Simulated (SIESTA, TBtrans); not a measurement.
# Green-function transport: butadienedithiolate between adatoms on two Ag(111) faces, 3 x 3 cell

Which level of theory is enough for the transmission of butadienedithiolate between adatoms on two Ag(111) faces, 3 x 3 cell? The current runs along the third cell vector; the first and last atoms are layers of the leads.

Main program and level: SIESTA 5.4.2 and TBtrans 5.4.2; PBE, numerical atomic orbitals (DZP), PseudoDojo norm-conserving files converted to PSML; other levels are named step by step, in the first sound run; inputs show where later runs differ.

Report form: the programs' logs are mostly left out.

## Step 1: The structure

The cell holds 84 atoms: 74 Ag, 2 S, 4 H and 4 C. Cell: a = 8.803 Å, b = 8.803 Å, c = 31.033 Å, α = 90.0°, β = 90.0°, γ = 60.0°. Regions: left electrode layer, 27 atoms (27 Ag); scattering region, 30 atoms (20 Ag, 2 S, 4 H and 4 C); right electrode layer, 27 atoms (27 Ag). The structure's axis is c.

## Step 2: The electrode

The half-infinite leads enter through self-energies, which come from the Hamiltonian of one bulk principal layer. This run also gives the lead's Fermi level, to which the junction is matched.

Input file ELEC.fdf:

```
SystemLabel ELEC
NumberOfAtoms 27
NumberOfSpecies 4
%block ChemicalSpeciesLabel
  1 47 Ag
  2 16 S
  3 1 H
  4 6 C
%endblock ChemicalSpeciesLabel
LatticeConstant 1.0 Ang
%block LatticeVectors
  8.803479 0.000000 0.000000
  4.401740 7.624037 0.000000
  0.000000 0.000000 7.188011
%endblock LatticeVectors
AtomicCoordinatesFormat Ang
%block AtomicCoordinatesAndAtomicSpecies
  0.000000 0.000000 1.198002 1
  1.467247 2.541346 1.198002 1
  2.934493 5.082691 1.198002 1
  2.934493 0.000000 1.198002 1
  4.401740 2.541346 1.198002 1
  5.868986 5.082691 1.198002 1
  5.868986 0.000000 1.198002 1
  7.336233 2.541346 1.198002 1
  8.803479 5.082691 1.198002 1
  1.467247 0.847115 3.594005 1
  2.934493 3.388461 3.594005 1
  4.401740 5.929806 3.594005 1
  4.401740 0.847115 3.594005 1
  5.868986 3.388461 3.594005 1
  7.336233 5.929806 3.594005 1
  7.336233 0.847115 3.594005 1
  8.803479 3.388461 3.594005 1
  10.270726 5.929806 3.594005 1
  2.934493 1.694230 5.990009 1
  4.401740 4.235576 5.990009 1
  5.868986 6.776922 5.990009 1
  5.868986 1.694230 5.990009 1
  7.336233 4.235576 5.990009 1
  8.803479 6.776922 5.990009 1
  8.803479 1.694230 5.990009 1
  10.270726 4.235576 5.990009 1
  11.737973 6.776922 5.990009 1
%endblock AtomicCoordinatesAndAtomicSpecies
XC.Functional GGA
XC.Authors PBE
PAO.BasisSize DZP
PAO.EnergyShift 0.01 Ry
PAO.SplitNorm 0.15
Mesh.Cutoff 300 Ry
ElectronicTemperature 300 K
Spin non-polarized
MaxSCFIterations 200
SCF.MustConverge true
SCF.DM.Tolerance 0.0001
SCF.H.Tolerance 0.001 eV
SCF.Mixer.Method Pulay
SCF.Mixer.Weight 0.05
SCF.Mixer.History 10
WriteMullikenPop 1
%block kgrid.MonkhorstPack
  4 0 0 0.0
  0 4 0 0.0
  0 0 14 0.0
%endblock kgrid.MonkhorstPack
Diag.ParallelOverK true
TS.HS.Save true
TS.DE.Save true
```

On the command line:

```bash
$ OMP_NUM_THREADS=1 mpirun -n 8 siesta ELEC.fdf > dzp.lead.out
```

Run time: 1.9 min. Hardware: 8 MPI ranks of Intel Xeon at 2.70GHz, shared host; peak memory 2.1 GiB.

Numbers from this step:

```
free energy                                    : -113862.7119 eV
Fermi energy                                   : -2.141 eV
orbitals                                       : 513
largest coupling past the next principal layer : 0 eV
```

SIESTA lists orbital radii in bohr. The longest on the lead's atoms, 6.90 bohr, is 3.65 Å, so two such orbitals overlap up to 7.30 Å; the nearest atoms of layers two apart are 9.73 Å apart. The projectors of the pseudopotentials let the Hamiltonian reach a little farther than the overlap.

A principal layer may touch only the next one. The stored Hamiltonian has no element past the next layer.

## Step 3: The junction at zero bias, case PBE, DZP

This step: PBE, numerical atomic orbitals (DZP), PseudoDojo norm-conserving files converted to PSML; periodic run of the junction (SIESTA 5.4.2).

The junction runs as a periodic cell, and its Hamiltonian is saved for the transmission.

Input file DEV.fdf:

```
SystemLabel DEV
NumberOfAtoms 84
NumberOfSpecies 4
%block ChemicalSpeciesLabel
  1 47 Ag
  2 16 S
  3 1 H
  4 6 C
%endblock ChemicalSpeciesLabel
LatticeConstant 1.0 Ang
%block LatticeVectors
  8.803479 0.000000 0.000000
  4.401740 7.624037 0.000000
  0.000000 0.000000 31.032501
%endblock LatticeVectors
AtomicCoordinatesFormat Ang
%block AtomicCoordinatesAndAtomicSpecies
  0.000000 0.000000 1.198002 1
  1.467247 2.541346 1.198002 1
  2.934493 5.082691 1.198002 1
  2.934493 0.000000 1.198002 1
  4.401740 2.541346 1.198002 1
  5.868986 5.082691 1.198002 1
  5.868986 0.000000 1.198002 1
  7.336233 2.541346 1.198002 1
  8.803479 5.082691 1.198002 1
  1.467247 0.847115 3.594005 1
  2.934493 3.388461 3.594005 1
  4.401740 5.929806 3.594005 1
  4.401740 0.847115 3.594005 1
  5.868986 3.388461 3.594005 1
  7.336233 5.929806 3.594005 1
  7.336233 0.847115 3.594005 1
  8.803479 3.388461 3.594005 1
  10.270726 5.929806 3.594005 1
  2.934493 1.694230 5.990009 1
  4.401740 4.235576 5.990009 1
  5.868986 6.776922 5.990009 1
  5.868986 1.694230 5.990009 1
  7.336233 4.235576 5.990009 1
  8.803479 6.776922 5.990009 1
  8.803479 1.694230 5.990009 1
  10.270726 4.235576 5.990009 1
  11.737973 6.776922 5.990009 1
  4.401740 2.541346 8.146412 1
  3.121778 1.802332 10.087819 2
  5.119073 2.955508 11.803210 3
  3.290966 1.900014 11.806386 4
  2.500161 1.443427 12.394967 3
  4.331496 2.500785 12.400581 4
  4.471990 2.581902 13.839913 4
  6.303330 3.639253 13.845530 3
  5.512522 3.182669 14.434110 4
  3.684410 2.127182 14.437284 3
  5.681709 3.280351 16.152676 2
  4.401740 2.541346 18.094081 1
  1.467247 0.847115 20.250485 1
  2.934493 3.388461 20.250485 1
  4.401740 5.929806 20.250485 1
  4.401740 0.847115 20.250485 1
  5.868986 3.388461 20.250485 1
  7.336233 5.929806 20.250485 1
  7.336233 0.847115 20.250485 1
  8.803479 3.388461 20.250485 1
  10.270726 5.929806 20.250485 1
  2.934493 1.694230 22.646488 1
  4.401740 4.235576 22.646488 1
  5.868986 6.776922 22.646488 1
  5.868986 1.694230 22.646488 1
  7.336233 4.235576 22.646488 1
  8.803479 6.776922 22.646488 1
  8.803479 1.694230 22.646488 1
  10.270726 4.235576 22.646488 1
  11.737973 6.776922 22.646488 1
  0.000000 0.000000 25.042492 1
  1.467247 2.541346 25.042492 1
  2.934493 5.082691 25.042492 1
  2.934493 0.000000 25.042492 1
  4.401740 2.541346 25.042492 1
  5.868986 5.082691 25.042492 1
  5.868986 0.000000 25.042492 1
  7.336233 2.541346 25.042492 1
  8.803479 5.082691 25.042492 1
  1.467247 0.847115 27.438495 1
  2.934493 3.388461 27.438495 1
  4.401740 5.929806 27.438495 1
  4.401740 0.847115 27.438495 1
  5.868986 3.388461 27.438495 1
  7.336233 5.929806 27.438495 1
  7.336233 0.847115 27.438495 1
  8.803479 3.388461 27.438495 1
  10.270726 5.929806 27.438495 1
  2.934493 1.694230 29.834499 1
  4.401740 4.235576 29.834499 1
  5.868986 6.776922 29.834499 1
  5.868986 1.694230 29.834499 1
  7.336233 4.235576 29.834499 1
  8.803479 6.776922 29.834499 1
  8.803479 1.694230 29.834499 1
  10.270726 4.235576 29.834499 1
  11.737973 6.776922 29.834499 1
%endblock AtomicCoordinatesAndAtomicSpecies
XC.Functional GGA
XC.Authors PBE
PAO.BasisSize DZP
PAO.EnergyShift 0.01 Ry
PAO.SplitNorm 0.15
Mesh.Cutoff 300 Ry
ElectronicTemperature 300 K
Spin non-polarized
MaxSCFIterations 200
SCF.MustConverge true
SCF.DM.Tolerance 0.0001
SCF.H.Tolerance 0.001 eV
SCF.Mixer.Method Pulay
SCF.Mixer.Weight 0.05
SCF.Mixer.History 10
WriteMullikenPop 1
%block kgrid.MonkhorstPack
  4 0 0 0.0
  0 4 0 0.0
  0 0 2 0.0
%endblock kgrid.MonkhorstPack
%block TS.Elecs
  Left
  Right
%endblock TS.Elecs
%block TS.Elec.Left
  HS ELEC.TSHS
  chemical-potential Left
  semi-inf-direction -A3
  electrode-position 1
  bulk false
  Eta 0.0001 eV
  Out-of-core true
  tbt.Out-of-core false
%endblock TS.Elec.Left
%block TS.Elec.Right
  HS ELEC.TSHS
  chemical-potential Right
  semi-inf-direction +A3
  electrode-position end -1
  bulk false
  Eta 0.0001 eV
  Out-of-core true
  tbt.Out-of-core false
%endblock TS.Elec.Right
%block TS.ChemPots
  Left
  Right
%endblock TS.ChemPots
%block TS.ChemPot.Left
  mu V/2
  contour.eq
    begin
      C-Left
      T-Left
    end
%endblock TS.ChemPot.Left
%block TS.Contour.C-Left
  part circle
  from -110.0 eV + V/2 to -10 kT + V/2
  points 40
  method g-legendre
%endblock TS.Contour.C-Left
%block TS.Contour.T-Left
  part tail
  from prev to inf
  points 10
  method g-fermi
%endblock TS.Contour.T-Left
%block TS.ChemPot.Right
  mu -V/2
  contour.eq
    begin
      C-Right
      T-Right
    end
%endblock TS.ChemPot.Right
%block TS.Contour.C-Right
  part circle
  from -110.0 eV - V/2 to -10 kT - V/2
  points 40
  method g-legendre
%endblock TS.Contour.C-Right
%block TS.Contour.T-Right
  part tail
  from prev to inf
  points 10
  method g-fermi
%endblock TS.Contour.T-Right
TS.Elecs.Neglect.Principal true
TS.Contours.Eq.Pole 2.5 eV
%block TS.Contours.nEq
  neq
%endblock TS.Contours.nEq
%block TS.Contour.nEq.neq
  part line
  from -|V|/2 - 5 kT to |V|/2 + 5 kT
  delta 0.02 eV
  method mid-rule
%endblock TS.Contour.nEq.neq
SaveElectrostaticPotential true
DM.UseSaveDM true
SolutionMethod diagon
TS.HS.Save true
```

On the command line:

```bash
$ OMP_NUM_THREADS=1 mpirun -n 8 siesta DEV.fdf > dzp.scf0.out
```

Wall time 30 min (8 MPI ranks); peak memory 2.6 GiB.

Numbers from this step:

```
free energy  : -313372.9576 eV
Fermi energy : -2.920 eV
orbitals     : 1504
```

This run is periodic; the leads' self-energies come in only at the next step. The largest force on an atom between the electrode layers is 3.6 eV/Å, so this geometry lies far from its minimum at this level.

## Step 4: Transmission at zero bias, case PBE, DZP

This step: PBE, numerical atomic orbitals (DZP), PseudoDojo norm-conserving files converted to PSML; Hamiltonian of the periodic cell between leads' self-energies (TBtrans 5.4.2).

T(E) comes from the Green function of the saved Hamiltonian with both leads attached, energy by energy.

Input file TBT.fdf:

```
TS.Voltage 0 eV
TBT.HS DEV.TSHS
%block TBT.k
  4 0 0 0.0
  0 4 0 0.0
  0 0 1 0.0
%endblock TBT.k
%block TBT.Contour.line
  from -1.02 eV to 1.02 eV
  delta 0.04 eV
  method mid-rule
%endblock TBT.Contour.line
TBT.T.Bulk true
TBT.DOS.Gf true
TBT.T.Eig 3
TBT.Elecs.Eta 0.0001 eV
%include DEV.fdf
```

On the command line:

```bash
$ OMP_NUM_THREADS=1 mpirun -n 8 tbtrans TBT.fdf > dzp.tbt0.out
```

The job ended after 12 min (8 MPI ranks; peak memory 1.4 GiB).

Numbers from this step:

```
transmission at the Fermi level : 0.9724
open channels of the lead       : 7.685
conductance                     : 0.6379 G₀
```

One spin. Transmission against energy, zero at the Fermi level:

energy (eV), log10 transmission and a bar from the least value:
```
   -1.000       -1.1 ################
   -0.920       -1.6 #########
   -0.800       -2.0 ###
   -0.720       -2.1 ##
   -0.600       -2.1 ##
   -0.520       -2.1 ###
   -0.440       -1.9 ####
   -0.320       -1.7 ########
   -0.240       -1.4 ###########
   -0.160       -1.1 ################
   -0.040       -0.2 ###########################
    0.000        0.0 ##############################
    0.040       -0.2 ###########################
    0.160       -1.1 ################
    0.240       -1.4 ###########
    0.320       -1.5 #########
    0.440       -1.9 #####
    0.520       -2.0 ###
    0.600       -2.1 ##
    0.720       -2.2 #
    0.800       -2.2 
    0.920       -2.3 
    1.000       -2.3
```

At the mean Fermi level; k in fractions of b1, b2. Transmission by k:

```csv
k1,k2,weight,t
-0.25,-7.67e-18,0.125,0.9986
0,0,0.0625,0.9674
0.5,1.53e-17,0.0625,0.9053
-0.25,0.25,0.125,0.9182
0,0.25,0.125,0.9986
0.25,0.25,0.125,0.9773
0.5,0.25,0.125,0.9996
-0.25,0.5,0.125,0.9996
0,0.5,0.0625,0.9053
0.5,0.5,0.0625,0.9961
```

One spin. Table of open channels of the lead by energy, zero at the Fermi level:

energy (eV), open channels of the lead and a bar from the least value:
```
   -1.000       5.69 
   -0.920       5.69 
   -0.880       5.69 
   -0.800       5.69 
   -0.720       5.69 
   -0.640       5.69 
   -0.600       5.69 
   -0.520       6.06 ######
   -0.440       6.81 #################
   -0.360       7.56 ############################
   -0.320       7.56 ############################
   -0.240       7.68 ##############################
   -0.160       7.68 ##############################
   -0.120       7.69 ##############################
   -0.040       7.69 ##############################
    0.000       7.69 ##############################
    0.040       7.69 ##############################
    0.120       7.69 ##############################
    0.160       7.69 ##############################
    0.240       7.69 ##############################
    0.320       7.31 ########################
    0.360       7.31 ########################
    0.440       7.31 ########################
    0.520       7.31 ########################
    0.600       7.31 ########################
    0.640       7.31 ########################
    0.720       7.31 ########################
    0.800       7.31 ########################
    0.880       7.31 ########################
    0.920       7.31 ########################
    1.000       7.31 ########################
```

Eigenchannel transmission against energy, zero at the Fermi level:

```csv
energy (eV),channel 1,channel 2,channel 3
-1.000,0.0780,0.00877,1.5e-7
-0.960,0.0348,0.00790,2.2e-7
-0.880,0.00889,0.00654,4.7e-7
-0.840,0.00706,0.00419,6.8e-7
-0.800,0.00651,0.00259,9.9e-7
-0.720,0.00651,9.5e-4,2.0e-6
-0.680,0.00666,6.0e-4,2.9e-6
-0.640,0.00693,4.0e-4,4.0e-6
-0.560,0.00786,1.9e-4,7.2e-6
-0.520,0.00872,1.4e-4,9.6e-6
-0.440,0.0116,8.6e-5,1.5e-5
-0.400,0.0137,7.1e-5,1.8e-5
-0.360,0.0171,6.1e-5,2.1e-5
-0.280,0.0279,5.0e-5,2.5e-5
-0.240,0.0378,4.9e-5,2.7e-5
-0.200,0.0537,5.7e-5,2.7e-5
-0.120,0.138,7.1e-5,2.7e-5
-0.080,0.270,5.2e-5,2.7e-5
-0.040,0.608,4.4e-5,2.7e-5
0.000,0.972,4.4e-5,2.6e-5
0.040,0.567,4.6e-5,2.6e-5
0.080,0.254,4.8e-5,2.6e-5
0.120,0.133,5.1e-5,2.6e-5
0.200,0.0542,6.1e-5,2.6e-5
0.240,0.0391,7.3e-5,2.6e-5
0.280,0.0327,1.5e-4,2.5e-5
0.360,0.0211,5.8e-5,2.2e-5
0.400,0.0164,4.2e-5,1.9e-5
0.440,0.0135,4.1e-5,1.8e-5
0.520,0.0100,4.2e-5,1.8e-5
0.560,0.00894,4.4e-5,1.8e-5
0.640,0.00743,4.7e-5,1.9e-5
0.680,0.00690,4.9e-5,1.9e-5
0.720,0.00648,5.2e-5,1.9e-5
0.800,0.00588,5.7e-5,1.9e-5
0.840,0.00568,6.0e-5,2.0e-5
0.880,0.00554,6.4e-5,2.0e-5
0.960,0.00543,7.3e-5,2.0e-5
1.000,0.00548,8.0e-5,2.1e-5
```

The conductance is 0.638 G0. That is a thermal mean; T at the Fermi level itself gives 0.972 G0, and T(E) is not smooth near it. At the Fermi level one eigenchannel carries it, with T = 0.97 (means over the transverse mesh). By hand: With G0 = 2e²/h = 77.48 µS, G = 0.638 × 77.48 µS = 49.4 µS, a resistance of 20.2 kΩ a cell.

## Step 5: The junction at zero bias, case basis SZP

This step: PBE, numerical atomic orbitals (SZP), PseudoDojo norm-conserving files converted to PSML; periodic run of the junction (SIESTA 5.4.2).

Changed here: basis SZP. A smaller basis is cheaper as a rule and a larger one more complete; the conductance shows what that is worth. The electrode was run again at this level first.

DEV.fdf: that of step 3 with these lines changed.

```diff
@@ -104,3 +104,3 @@
 XC.Authors PBE
-PAO.BasisSize DZP
+PAO.BasisSize SZP
 PAO.EnergyShift 0.01 Ry
```

On the command line:

```bash
$ OMP_NUM_THREADS=1 mpirun -n 8 siesta DEV.fdf > szp.scf0.out
```

Elapsed: 10 min, on 8 MPI ranks; peak memory 2.2 GiB.

This step gave:

```yaml
free_energy: -313347.5562 eV
fermi_energy: -3.059 eV
orbitals: 1032
```

The largest force on an atom between the electrode layers is 4.1 eV/Å, so this geometry lies far from its minimum at this level.

## Step 6: T(E) at 0 V, case basis SZP

This step: PBE, numerical atomic orbitals (SZP), PseudoDojo norm-conserving files converted to PSML; Hamiltonian of the periodic cell between leads' self-energies (TBtrans 5.4.2).

TBT.fdf is that of step 4.

On the command line:

```bash
$ OMP_NUM_THREADS=1 mpirun -n 8 tbtrans TBT.fdf > szp.tbt0.out
```

Wall time 4 min (8 MPI ranks); peak memory 0.88 GiB.

This step gave:

```yaml
transmission_at_the_fermi_level: 0.8626
conductance: 0.6072 G₀
```

One spin. Transmission against energy, zero at the Fermi level:

```csv
energy (eV),transmission
-1.000,0.526
-0.960,0.260
-0.880,0.0544
-0.840,0.0290
-0.800,0.0179
-0.720,0.0100
-0.680,0.00877
-0.640,0.00825
-0.560,0.00856
-0.520,0.00923
-0.440,0.0121
-0.400,0.0143
-0.360,0.0174
-0.280,0.0300
-0.240,0.0411
-0.200,0.0597
-0.120,0.171
-0.080,0.362
-0.040,0.804
0.000,0.863
0.040,0.396
0.080,0.186
0.120,0.104
0.200,0.0454
0.240,0.0335
0.280,0.0260
0.360,0.0206
0.400,0.0164
0.440,0.0131
0.520,0.00962
0.560,0.00860
0.640,0.00723
0.680,0.00676
0.720,0.00640
0.800,0.00589
0.840,0.00574
0.880,0.00564
0.960,0.00560
1.000,0.00566
```

The conductance is 0.607 G0, 4.8 % under that of the case PBE, DZP. That is a thermal mean; T at the Fermi level itself gives 0.863 G0, and T(E) is not smooth near it. At the Fermi level one eigenchannel carries it, with T = 0.86 (means over the transverse mesh).

## Step 7: Levels compared

This step: transmission of one junction over levels of basis, functional and code, with cost (SIESTA post-processed).

The levels are set side by side. They share one geometry, unless a row names other leads, so they differ by the settings that each row names.

Times from shared hosts. Ladder, by row:

```csv
level,program,"T at E_F, sum over listed spins",conductance (G0),r.m.s. of T(E) from the first row,"core-minutes, all zero-bias steps"
"PBE, DZP",TBtrans,0.9724,0.6379,0,351.6
basis SZP,TBtrans,0.8626,0.6072,0.08229,119.4
```

1e-10 stands for smaller values and for energies where a level's lead has no channel. The transmission by energy, zero at the Fermi level:

```csv
energy (eV),"PBE, DZP",basis SZP
-1.000,0.0868,0.526
-0.920,0.0240,0.115
-0.880,0.0154,0.0544
-0.800,0.00911,0.0179
-0.720,0.00746,0.0100
-0.640,0.00733,0.00825
-0.600,0.00760,0.00819
-0.520,0.00887,0.00923
-0.440,0.0117,0.0121
-0.360,0.0172,0.0174
-0.320,0.0217,0.0228
-0.240,0.0379,0.0411
-0.160,0.0820,0.0956
-0.120,0.138,0.171
-0.040,0.608,0.804
0.000,0.972,0.863
0.040,0.567,0.396
0.120,0.133,0.104
0.160,0.0807,0.0656
0.240,0.0392,0.0335
0.320,0.0283,0.0224
0.360,0.0212,0.0206
0.440,0.0135,0.0131
0.520,0.0101,0.00962
0.600,0.00816,0.00783
0.640,0.00749,0.00723
0.720,0.00655,0.00640
0.800,0.00596,0.00589
0.880,0.00562,0.00564
0.920,0.00554,0.00559
1.000,0.00558,0.00566
```

## Step 8: Results

| Quantity | Value |
| --- | --- |
| conductance, PBE, DZP | 0.638 G₀ |
| conductance, basis SZP | 0.607 G₀ |

What this shows: The conductance is 0.638 G0 by PBE, DZP and spans 0.607 (basis SZP) to 0.638 G0 (PBE, DZP) over the 2 levels of the ladder counted here; side tests aren't counted. So the choice hardly matters here. Among rungs that give a conductance the cost spans 119 to 352 core-minutes on shared hosts, where costs within about 30 % count as alike and the number of cycles enters too; among the ladder's rungs the cheapest within 10 % of the conductance by PBE, DZP is basis SZP, a match at the Fermi level that need not hold over the whole curve. The geometry stands as built, unrelaxed; at zero bias the first case bears forces up to 3.6 eV/Å on atoms away from the electrode layers. Semilocal functionals misplace molecular levels, as a rule towards the Fermi level. The lower face lies in the electrode layer itself, so the junction's own Hamiltonian is kept there and the leads enter by their self-energies alone. In the case basis SZP T(E) doesn't run one way near the Fermi level; it lies from 0.19 to 0.86 within 0.08 eV. The transverse mesh and the energy step were not refined, so the conductance is not shown to be converged. Of the session's 7 records, 1 is not shown: repeated electrode runs and relaxations, cycles of the same form as earlier ones, some side tests of settings, or summaries that rest on unsound runs.

[Logs are printed without paths, hosts, clocks, repeated set-up lines and the standing remarks that a program may print on its own settings, such as how far it seeks lower states.]

[Hosts, paths, dates, database ids (printed as entryN), source tags and the programs' standing remarks are cut or masked in the printed files.]
